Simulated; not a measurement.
# Simulated STM of Be(0001)-(√3×√3)R30°-As, fcc site, part 3 of 4

Aim: Tersoff-Hamann images and vacuum spectra of Be(0001)-(√3×√3)R30°-As, fcc site.

Plane-wave DFT, r2SCAN, built-in PAW (the session's first sound run).

So far, work function, upper face (eV): step 2 (relaxation) 5.21; step 3 (band densities for the images) 5.21.

### Step 4. Another functional: hamiltonian.xc = "lda"

This step: plane-wave DFT, LDA, built-in PAW; Tersoff-Hamann images, but for the change named below.

The geometry is kept and the functional is LDA; other changes against the main runs: but for the change named below files and cutoff 500 → 420.

input.yaml reads:

```yaml
crystal:
  lattice:
    - [3.9663963493, 0.0, 0.0]
    - [1.9831981747, 3.435, 0.0]
    - [0.0, 0.0, 24.1317495328]
  atoms:
    - { symbol: Be, position: [0.0, 0.3333333333, 0.3522330608] }
    - { symbol: Be, position: [0.3333333333, 0.6666666667, 0.3522330608] }
    - { symbol: Be, position: [0.6666666667, 0.0, 0.3522330608] }
    - { symbol: Be, position: [1.7e-09, 0.0, 0.4265838656] }
    - { symbol: Be, position: [0.3333333333, 0.3333333317, 0.4265838656] }
    - { symbol: Be, position: [0.666666665, 0.6666666683, 0.4265838656] }
    - { symbol: Be, position: [-0.0007611815, 0.3340945148, 0.5016920277] }
    - { symbol: Be, position: [0.3333333333, 0.6659054852, 0.5016920277] }
    - { symbol: Be, position: [0.6674278481, 0.0, 0.5016920277] }
    - { symbol: Be, position: [-0.0050254846, 0.0, 0.5773701995] }
    - { symbol: Be, position: [0.3333333333, 0.338358818, 0.5773701995] }
    - { symbol: Be, position: [0.6716921513, 0.661641182, 0.5773701995] }
    - { symbol: As, position: [0.3333333333, 1.0, 0.6505063731] }
kpoints:
  mp_grid: { grid: [18, 18, 1] }
hamiltonian:
  xc: lda
scf:
  occupations: { method: fermi_dirac, width: 0.05 }
  convergence: { dr2_threshold: 1.0e-09 }
  n_extra_bands: 26
efield:
  axis: 3
  dipole_correction: true
  ramp_position: 0.97
  ramp_width: 0.06
output:
  band_densities: [{ e_range: [-1.0, 0] }, { e_range: [0, 1.0] }]
  write_potential: true
  write_density: true
  volumetric_format: npy
```

On the command line:

```
> dft run input.yaml --threads 4 --pin off --max-ram 6144MiB --backend cpu --events-out ev --progress --plain --runs-dir out
```

Numbers of over 12 decimals in the logs are rounded to 6 here.

The log of the run:

```text
[...]
Crystal: 13 atoms, lattice volume = 328.785 Å³
Basis set: ecut = 420 eV, 6489 PW (Γ)
Bands: 46, of which v1, the nominal top of the filled ones, is band 20 counted from 1 (19 counted from 0)
Symmetry: 6 space group operations
[...]
k-points: 37 of 324 (time reversal used)
[...]
SCF iter   1: F=—  HF=-5828.938705 eV  |F-HF|=—  |Δ(HF+E_count)|=         —  Δρ=4.74e-3  dr2=7.51e-1  ethr=1.77e-3  p=0.072 e·Å  D=3.98e-2 V/Å  ΔV_dip=-0.96 eV  dr2_dipole=2.74e-1  V_vac-E_F(+/−)=4.67/5.63 eV  ⟨swp⟩=9.9  Hψ=12180  notcnv=0  defer=501
[...]
SCF iter  10: F=-5828.877251 eV  HF=-5828.877251 eV  |F-HF|=5.15e-10  |Δ(HF+E_count)|=  1.07e-10  Δρ=1.88e-7  dr2=5.20e-10  ethr=2.56e-12  p=0.017 e·Å  D=9.14e-3 V/Å  ΔV_dip=-0.22 eV  dr2_dipole=1.19e-10  V_vac-E_F(+/−)=5.26/5.48 eV  ⟨swp⟩=17.9  Hψ=12076  notcnv=0
SCF 1 converged in 10 iterations: F = -5828.877251 eV  dr2 = 5.20e-10
[...]
SCF converged after 10 iterations
Free energy (F): -5828.877251 eV
[...]
Internal energy: -5828.844114 eV  (E = F + TS)
E sigma→0 (E₀):  -5828.860683 eV
Entropy (-TS):   -0.033137 eV (-2.549 meV/atom)
Fermi energy:    -0.603792 eV
Dipole field:    D = 0.009124 V/Å  (p = 0.016578 e·Å, saw-weighted, corrected)
Work function:   Φ+ = 5.2599 eV   Φ− = 5.4801 eV
[...]
--- Band table (eV; the first three rows and the last of 37) ---
  k-point 0: bands = [... 16 lower, -1.3770, -1.1696, -1.1696, -0.9390, -0.5535, 0.0924, 0.0924, 0.9249, ... 22 higher]
  k-point 1: bands = [... 16 lower, -1.2834, -1.0191, -0.8217, -0.6806, -0.4564, 0.1387, 0.3233, 0.7920, ... 22 higher]
  k-point 2: bands = [... 16 lower, -1.5459, -1.0398, -0.5092, -0.3254, -0.1881, 0.5014, 0.5770, 1.0414, ... 22 higher]
  k-point 36: bands = [... 16 lower, -2.8444, -2.0842, -0.4792, -0.4792, 0.1547, 1.8280, 1.8280, 2.6339, ... 22 higher]
--- Band densities, each state counted as filled ---
  window                                       electrons  max residual (eV)  cut levels
  e_range: [-1, 0]                              3.487654             7.5e-6           0
  e_range: [0, 1]                               3.000000             4.7e-4           0
```

It took 18 s on 4 threads of Arm Neoverse V1, shared host; peak memory 1 GiB.

Numbers from this step:

| Property | Result |
| --- | --- |
| energy at zero smearing | -5828.8607 eV |
| work function, upper face | 5.260 eV |
| work function, lower face | 5.480 eV |
| dipole along the normal | 0.01658 e·Å |
| decay constant at -1 V | 1.384 Å⁻¹ |
| decay constant at +1 V | 1.254 Å⁻¹ |
| step between the vacuum levels | -0.2202 eV |

Tip height over the top atom over a1 and a2. Constant current at the density 1.261e-05 e/Å^3, sample bias -1 V.

Ten even steps from '_' (3.39 Å) to '@' (3.63 Å):
```
==++**####%%@@@@@@@@@@@@@@@@%%##****++==--::::..::::--
--==++**##%%%%@@@@@@@@@@@@@@%%%%##**++==--::::....::::
----==++**##%%%%@@@@@@@@@@@@%%%%##**++==--::::......::
::--====++**##%%%%%%@@@@@@%%%%%%##**++==----::........
..::--====++**####%%%%%%%%%%%%####**++====--::....__..
__..::--====++****####%%%%%%######**++====--::..______
____..::----==++******##########****++====--::..______
______..::----==++++**************++++==----::..______
________..::::--====++++++++++++++++====----::..______
________....::::----==================----::::....____
__________....::::::--------======--------::::....____
________........::::::::::------------::::::::........
..................::::::::::::::::::::::::::::........
::::::::::::::::::::..........................::::::::
::------------::::::::........________........::::::::
------======--------::::....______________....::::::--
==================----::::....____________....::::----
==++++++++++++++++====----::..______________..::::--==
++++**************++++==----::..____________..::----==
++******##########****++====--::..__________..::----==
++****####%%%%%%######**++====--::..________..::--====
++**####%%%%%%%%%%%%####**++====--::....__....::--====
++**##%%%%%%@@@@@@%%%%%%##**++==----::........::--====
++**##%%%%@@@@@@@@@@@@%%%%##**++==--::::......::----==
++**##%%%%@@@@@@@@@@@@@@%%%%##**++==--::::....::::--==
++**####%%@@@@@@@@@@@@@@@@%%##****++==--::::..::::--==
==++**##%%%%@@@@@@@@@@@@@@%%%%##**++==--::::::::::----
```
Columns: a1 from 0 to 0.963; rows upwards: a2 from 0 to 0.963.

Tip height over the top atom over a1 and a2. Constant current at the density 3.263e-05 e/Å^3, sample bias +1 V.

Ten even steps from '_' (3.462 Å) to '@' (3.557 Å):
```
--==++**##%%%%@@@@@@@@@@@@%%%%##**++==--::..........::
----==++**##%%%%@@@@@@@@@@%%%%##**++==--::::........::
::--==++**####%%%%@@@@@@@@%%%%##****++==--::..........
..::--==++****##%%%%%%%%%%%%%%####**++==--::....____..
....::--==++****####%%%%%%%%####****++==--::....______
__....::--==++++**##############**++++==--::....______
____....::--====++********##******++====--::....______
______....::----==++++++******++++++==----::....______
________....::::----====++++++++======----::....______
__________....::::------==========------::::....______
____________......::::::--------------::::......______
____________..........::::::::::::::::::..........____
......................................................
......................................................
::::::::::::::::..........________________..........::
::--------------::::......__________________......::::
----==========------::::....________________....::::--
--====++++++++======----::....______________....::::--
==++++++******++++++==----::....____________....::----
==++********##******++====--::....__________....::--==
++++**##############**++++==--::....________....::--==
++****####%%%%%%%%####****++==--::....______....::--==
++****##%%%%%%%%%%%%%%####**++==--::....____....::--==
++**####%%%%@@@@@@@@%%%%##****++==--::..........::--==
==++**##%%%%@@@@@@@@@@%%%%##**++==--::::........::----
==++**##%%%%@@@@@@@@@@@@%%%%##**++==--::..........::--
==++**####%%@@@@@@@@@@@@@@%%####**++----::........::--
```
Columns: a1 from 0 to 0.963; rows upwards: a2 from 0 to 0.963.

The work function comes to 5.26 eV, +0.05 eV from the first level.

### Step 5. Another functional: hamiltonian.xc = "rpbe"

This step: plane-wave DFT, RPBE, built-in PAW; Tersoff-Hamann images, but for the change named below.

The geometry is kept and the functional is RPBE; other changes against the main runs: but for the change named below files and cutoff 500 → 420.

input.yaml: that of step 4 with these lines changed.

```diff
@@ -22,3 +22,3 @@
 hamiltonian:
-  xc: lda
+  xc: rpbe
 scf:
```

The log of the run:

```text
[...]
Crystal: 13 atoms, lattice volume = 328.785 Å³
Basis set: ecut = 420 eV, 6489 PW (Γ)
Bands: 46, of which v1, the nominal top of the filled ones, is band 20 counted from 1 (19 counted from 0)
Symmetry: 6 space group operations
[...]
k-points: 37 of 324 (time reversal used)
[...]
SCF iter   1: F=—  HF=-5983.573606 eV  |F-HF|=—  |Δ(HF+E_count)|=         —  Δρ=3.59e-3  dr2=3.66e-1  ethr=1.77e-3  p=0.072 e·Å  D=3.98e-2 V/Å  ΔV_dip=-0.96 eV  dr2_dipole=7.39e-2  V_vac-E_F(+/−)=4.35/5.31 eV  ⟨swp⟩=9.8  Hψ=12015  notcnv=0  defer=524
[...]
SCF iter  10: F=-5983.535747 eV  HF=-5983.535747 eV  |F-HF|=1.73e-11  |Δ(HF+E_count)|=  1.82e-10  Δρ=1.17e-7  dr2=1.06e-10  ethr=2.56e-12  p=0.023 e·Å  D=1.24e-2 V/Å  ΔV_dip=-0.30 eV  dr2_dipole=1.68e-13  V_vac-E_F(+/−)=4.91/5.21 eV  ⟨swp⟩=18.7  Hψ=12298  notcnv=0
SCF 1 converged in 10 iterations: F = -5983.535747 eV  dr2 = 1.06e-10
[...]
SCF converged after 10 iterations
Free energy (F): -5983.535747 eV
[...]
Internal energy: -5983.503958 eV  (E = F + TS)
E sigma→0 (E₀):  -5983.519853 eV
Entropy (-TS):   -0.031789 eV (-2.445 meV/atom)
Fermi energy:    -0.302288 eV
Dipole field:    D = 0.012387 V/Å  (p = 0.022508 e·Å, saw-weighted, corrected)
Work function:   Φ+ = 4.9131 eV   Φ− = 5.2120 eV
[...]
--- Band table (eV; the first three rows and the last of 37) ---
  k-point 0: bands = [... 16 lower, -1.0657, -0.8639, -0.8639, -0.6294, -0.2479, 0.4007, 0.4007, 1.2255, ... 22 higher]
  k-point 1: bands = [... 16 lower, -0.9709, -0.7199, -0.5088, -0.3782, -0.1463, 0.4510, 0.6364, 1.1027, ... 22 higher]
  k-point 2: bands = [... 16 lower, -1.2378, -0.7445, -0.1995, -0.0175, 0.1202, 0.8070, 0.9066, 1.3638, ... 22 higher]
  k-point 36: bands = [... 16 lower, -2.5570, -1.8118, -0.1688, -0.1688, 0.4640, 2.1682, 2.1682, 2.9606, ... 22 higher]
--- Band densities, each state counted as filled ---
  window                                       electrons  max residual (eV)  cut levels
  e_range: [-1, 0]                              3.475309             6.5e-6           0
  e_range: [0, 1]                               2.925926             4.5e-4           0
```

Run time: 18 s. Hardware: 4 threads; peak memory 1.1 GiB.

Numbers from this step:

```
energy at zero smearing        : -5983.5199 eV
work function, upper face      : 4.913 eV
work function, lower face      : 5.212 eV
dipole along the normal        : 0.02251 e·Å
decay constant at -1 V         : 1.338 Å⁻¹
decay constant at +1 V         : 1.203 Å⁻¹
step between the vacuum levels : -0.2989 eV
```

Tip height over the top atom over a1 and a2. Constant current at the density 1.457e-05 e/Å^3, sample bias -1 V.

Ten even steps from '_' (3.38 Å) to '@' (3.64 Å):
```
==++**####%%@@@@@@@@@@@@@@@@%%####**++==--::::::::::--
--==++**##%%%%@@@@@@@@@@@@@@%%%%##**++==--::::....::::
----==++**##%%%%@@@@@@@@@@@@%%%%##**++==----::......::
::--==++++**##%%%%%%@@@@@@%%%%%%##**++++==--::........
..::--==++++**####%%%%%%%%%%%%####**++++==--::....__..
....::--==++++**######%%%%%%######**++++==--::..______
____..::--====++****############****++====--::..______
______..::----==++++**************++++==----::..______
________..::----====++++++++++++++++====----::....____
________....::::----======++++++======----::::....____
__________....::::--------========--------::::....____
______..........::::::::--------------::::::::........
................::::::::::::::::::::::::::::::::......
::::::::::::::::::::::......................::::::::::
--------------::::::::........______..........::::::::
----========--------::::....______________....::::----
======++++++======----::::....____________....::::----
==++++++++++++++++====----::....____________..::----==
++++**************++++==----::..____________..::----==
++****############****++====--::..__________..::--====
++**######%%%%%%######**++++==--::..______....::--==++
++**####%%%%%%%%%%%%####**++++==--::....__....::--==++
++**##%%%%%%@@@@@@%%%%%%##**++++==--::........::--==++
++**##%%%%@@@@@@@@@@@@%%%%##**++==----::......::----==
++**##%%%%@@@@@@@@@@@@@@%%%%##**++==--::::....::::--==
++**####%%@@@@@@@@@@@@@@@@%%####**++==--::::::::::--==
==++**##%%%%@@@@@@@@@@@@@@%%%%##**++==----::::::::----
```
Columns: a1 from 0 to 0.963; rows upwards: a2 from 0 to 0.963.

Tip height over the top atom over a1 and a2. Constant current at the density 4.010e-05 e/Å^3, sample bias +1 V.

Ten even steps from '_' (3.45 Å) to '@' (3.57 Å):
```
--==++**##%%%%@@@@@@@@@@@@%%%%##**++==--::::......::::
::--==++**##%%@@@@@@@@@@@@@@%%##**++==--::::........::
::--==++**####%%%%@@@@@@@@%%%%####**++==--::..........
..::--==++**####%%%%%%@@%%%%%%####**++==--::....____..
....::--==++****####%%%%%%%%####****++==--::....______
__....::--==++++**##############**++++==--::....______
____....::--====++******####******++====--::....______
______....::----==++++++******++++++==----::....______
________....::::--======++++++++======--::::....______
__________....::::------==========------::::....______
____________....::::::::------------::::::::....______
____________........::::::::::::::::::::::........____
......................................................
......................................................
::::::::::::::::::........________________........::::
::------------::::::::....__________________....::::::
----==========------::::....________________....::::--
======++++++++======--::::....______________....::::--
==++++++******++++++==----::....____________....::----
==++******####******++====--::....__________....::--==
++++**##############**++++==--::....________....::--==
++****####%%%%%%%%####****++==--::....______....::--==
++**####%%%%%%@@%%%%%%####**++==--::....____....::--==
++**####%%%%@@@@@@@@%%%%####**++==--::..........::--==
==++**##%%@@@@@@@@@@@@@@%%##**++==--::::........::::--
==++**##%%%%@@@@@@@@@@@@%%%%##**++==--::::......::::--
==++**####%%@@@@@@@@@@@@@@%%####**++==--::........::--
```
Columns: a1 from 0 to 0.963; rows upwards: a2 from 0 to 0.963.

The work function comes to 4.91 eV, -0.30 eV from the first level.

(Part 3 of 4 ends here.)

[Logs are printed without paths, hosts, clocks, repeated set-up lines and the standing remarks that a program may print on its own settings, such as how far it seeks lower states.]

[Hosts, paths, dates, database ids (printed as entryN), source tags and the programs' standing remarks are cut or masked in the printed files.]
